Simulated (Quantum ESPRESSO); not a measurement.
# ordered Ga(1-x)Al(x)P in the cubic cell: a series in the share x of Al, part 2 of 5

Wanted: a table for ordered Ga(1-x)Al(x)P in the cubic cell against the share x of Al, and what can be fitted to it.

Quantum ESPRESSO 7.5; plane-wave DFT, LDA, GBRV ultrasoft pseudopotentials.

So far. Step 2 (Relaxing cell and ions, 0):  The last row is no step: it is a fresh SCF in the final cell with a new plane-wave basis, +2 meV from the row before.

### 3. SCF with pw.x, 0

The self-consistent run of this member.

Input file m0.scf.in:

```
&control
  prefix = 'm0.scf'
  outdir = './out'
  pseudo_dir = './pseudo'
  calculation = 'scf'
  tprnfor = .true.
/
&system
  ibrav = 0
  nat = 8
  ntyp = 2
  ecutwfc = 40
  ecutrho = 200
  occupations = 'fixed'
  nbnd = 52
/
&electrons
  conv_thr = 1e-09
  mixing_beta = 0.6
  electron_maxstep = 120
/
ATOMIC_SPECIES
  Ga  69.7230  ga_lda_v1.4.uspp.F.UPF
  P   30.9738  p_lda_v1.5.uspp.F.UPF
CELL_PARAMETERS angstrom
  5.39025070600000 0.00000000000000 0.00000000000000
  0.00000000000000 5.39025070600000 0.00000000000000
  0.00000000000000 0.00000000000000 5.39025070600000
ATOMIC_POSITIONS crystal
  Ga  0.000000000000 0.000000000000 0.000000000000
  Ga  0.500000000000 0.500000000000 0.000000000000
  Ga  0.500000000000 0.000000000000 0.500000000000
  Ga  0.000000000000 0.500000000000 0.500000000000
  P   0.250000000700 0.250000000700 0.250000000700
  P   0.749999999300 0.749999999300 0.250000000700
  P   0.749999999300 0.250000000700 0.749999999300
  P   0.250000000700 0.749999999300 0.749999999300
K_POINTS automatic
  6 6 6 0 0 0
```

Command:

```sh
OMP_NUM_THREADS=1 mpirun -n 4 pw.x -nk 4 -in m0.scf.in > m0.scf.out
```

What it wrote:

```text
[banner, memory and clock lines left out]
Program PWSCF v.7.5 starts
[citation notice left out]

[...]
Message from routine setup:
[...]
bravais-lattice index     =            0
     lattice parameter (alat)  =      10.1861  a.u.
     unit-cell volume          =    1056.8747 (a.u.)^3
     number of atoms/cell      =            8
     number of atomic types    =            2
     number of electrons       =        96.00
     number of Kohn-Sham states=           52
     kinetic-energy cutoff     =      40.0000  Ry
     charge density cutoff     =     200.0000  Ry
     scf convergence threshold =      1.0E-09
     mixing beta               =       0.6000
     number of iterations used =            8  plain     mixing
     Exchange-correlation=  SLA  PZ   NOGX NOGC
                           (   1   1   0   0   0   0   0)

[...]
PseudoPot. # 1 for Ga read from file:
     ./pseudo/ga_lda_v1.4.uspp.F.UPF
     Pseudo is Ultrasoft + core correction, Zval = 19.0
     Generated by new atomic code, or converted to UPF format
     Using radial grid of  871 points,  6 beta functions with:
                l(1) =   0
                l(2) =   0
                l(3) =   1
                l(4) =   1
                l(5) =   2
                l(6) =   2
     Q(r) pseudized with  8 coefficients,  rinner =    1.250   1.250   1.250
                                                       1.250   1.250

     PseudoPot. # 2 for P  read from file:
     ./pseudo/p_lda_v1.5.uspp.F.UPF
     Pseudo is Ultrasoft + core correction, Zval =  5.0
     Generated by new atomic code, or converted to UPF format
     Using radial grid of  903 points,  6 beta functions with:
                l(1) =   0
                l(2) =   0
                l(3) =   1
                l(4) =   1
                l(5) =   2
                l(6) =   2
     Q(r) pseudized with  8 coefficients,  rinner =    1.300   1.300   1.300
                                                       1.300   1.300

     atomic species   valence    mass     pseudopotential
     Ga               19.00    69.72300     Ga( 1.00)
     P                 5.00    30.97380     P ( 1.00)

     24 Sym. Ops. (no inversion) found

[...]
number of k points=    20
[...]
Dense  grid:    50541 G-vectors     FFT dimensions: (  45,  45,  45)

     Smooth grid:    36137 G-vectors     FFT dimensions: (  45,  45,  45)

     Check: negative core charge=   -0.000001

     Initial potential from superposition of free atoms

     starting charge      91.9994, renormalised to      96.0000
     Starting wfcs are   64 randomized atomic wfcs

     per-process dynamical memory:    58.9 Mb

     Self-consistent Calculation

     iteration #  1     ecut=    40.00 Ry     beta= 0.60
     Davidson diagonalization with overlap
     ethr =  1.00E-02,  avg # of iterations =  3.5

     total energy              =   -1705.78941510 Ry
     estimated scf accuracy    <      27.94438592 Ry

     iteration #  2     ecut=    40.00 Ry     beta= 0.60
[...]
total energy              =   -1720.67482337 Ry
     estimated scf accuracy    <      17.62158876 Ry

     iteration #  3     ecut=    40.00 Ry     beta= 0.60
[...]
total energy              =   -1722.27027861 Ry
     estimated scf accuracy    <       1.35864828 Ry

     iteration #  4     ecut=    40.00 Ry     beta= 0.60
[...]
total energy              =   -1722.32344107 Ry
     estimated scf accuracy    <       0.18493422 Ry

     iteration #  5     ecut=    40.00 Ry     beta= 0.60
[...]
total energy              =   -1722.37273124 Ry
     estimated scf accuracy    <       0.00058168 Ry

     iteration #  6     ecut=    40.00 Ry     beta= 0.60
[...]
c_bands:  1 eigenvalues not converged
     c_bands:  1 eigenvalues not converged
[...]
total energy              =   -1722.37403100 Ry
     estimated scf accuracy    <       0.00041112 Ry

[...]
iteration #  9     ecut=    40.00 Ry     beta= 0.60
[...]
total energy              =   -1722.37395058 Ry
     estimated scf accuracy    <       0.00000180 Ry

     iteration # 10     ecut=    40.00 Ry     beta= 0.60
[...]
total energy              =   -1722.37395087 Ry
     estimated scf accuracy    <       0.00000020 Ry

     iteration # 11     ecut=    40.00 Ry     beta= 0.60
[...]
total energy              =   -1722.37395096 Ry
     estimated scf accuracy    <       0.00000001 Ry

     iteration # 12     ecut=    40.00 Ry     beta= 0.60
[...]
End of self-consistent calculation

          k = 0.0000 0.0000 0.0000 (  4553 PWs)   bands (ev):

   -85.8035 -85.8035 -85.8035 -85.8034 -85.8034 -85.8034 -85.8034 -85.8034
   -85.8034 -85.8034 -85.8034 -85.8034  -6.8681  -6.8681  -6.8681  -6.7389
    -6.7389  -6.7389  -6.6696  -6.6696  -6.6696  -6.6657  -6.6657  -6.6657
    -6.6657  -6.6657  -6.6657  -6.6277  -6.6277  -6.6033  -6.6033  -6.6032
    -4.8528  -1.6832  -1.6832  -1.6832   0.9147   0.9147   0.9147   5.1023
     5.1023   5.1023   5.1023   5.1023   5.1023   7.9285   7.9285   7.9285
     9.3605   9.3608   9.3611   9.8066

          k = 0.0000 0.0000 0.1667 (  4533 PWs)   bands (ev):

   -85.8035 -85.8034 -85.8034 -85.8033 -85.8033 -85.8033 -85.8033 -85.8033
   -85.8033 -85.8032 -85.8032 -85.8032  -6.8633  -6.8633  -6.8615  -6.7511
    -6.7343  -6.7343  -6.6727  -6.6727  -6.6711  -6.6711  -6.6708  -6.6708
    -6.6663  -6.6608  -6.6608  -6.6298  -6.6260  -6.6060  -6.6060  -6.6049
    -4.7260  -2.1579  -1.6569  -1.6569   0.9636   0.9636   1.5252   4.8300
     4.8300   4.8621   4.8621   5.2238   5.2238   7.0464   7.5766   7.5766
     9.3136   9.9215   9.9218   9.9410

[...]
highest occupied, lowest unoccupied level (ev):     7.9285    9.3136

!    total energy              =   -1722.37395096 Ry
     estimated scf accuracy    <          4.2E-10 Ry

     The total energy is the sum of the following terms:
     one-electron contribution =   -1572.46611729 Ry
     hartree contribution      =     819.79854127 Ry
     xc contribution           =    -214.90324043 Ry
     ewald contribution        =    -754.80313450 Ry

     convergence has been achieved in  12 iterations

     Forces acting on atoms (cartesian axes, Ry/au):

     atom    1 type  1   force =     0.00000000    0.00000000    0.00000000
     atom    2 type  1   force =     0.00000000    0.00000000    0.00000000
     atom    3 type  1   force =     0.00000000    0.00000000    0.00000000
     atom    4 type  1   force =     0.00000000    0.00000000    0.00000000
     atom    5 type  2   force =    -0.00000308   -0.00000308   -0.00000308
     atom    6 type  2   force =     0.00000308    0.00000308   -0.00000308
     atom    7 type  2   force =     0.00000308   -0.00000308    0.00000308
     atom    8 type  2   force =    -0.00000308    0.00000308    0.00000308

     Total force =     0.000011     Total SCF correction =     0.000003
     SCF correction compared to forces is large: reduce conv_thr to get better values

[...]
```

The job ended after 39 s (4 MPI ranks of Arm Neoverse V2, shared host; peak memory 0.47 GiB).

Numbers from this step:

* free energy: -23434.0914 eV
* valence top, on the run's zero: 7.928 eV
* conduction bottom, on the run's zero: 9.314 eV
* gap by band count: 1.385 eV

(Part 2 of 5 ends here.)

[Logs are printed without paths, hosts, clocks, repeated set-up lines and the standing remarks that a program may print on its own settings, such as how far it seeks lower states.]

[Hosts, paths, dates, database ids (printed as entryN), source tags and the programs' standing remarks are cut or masked in the printed files.]

[Maps of the electrostatic potential energy from the unnamed code leave out the sawtooth potential of an applied field or a dipole correction, so their vacuum need not be flat; planar profiles and work functions include it.]
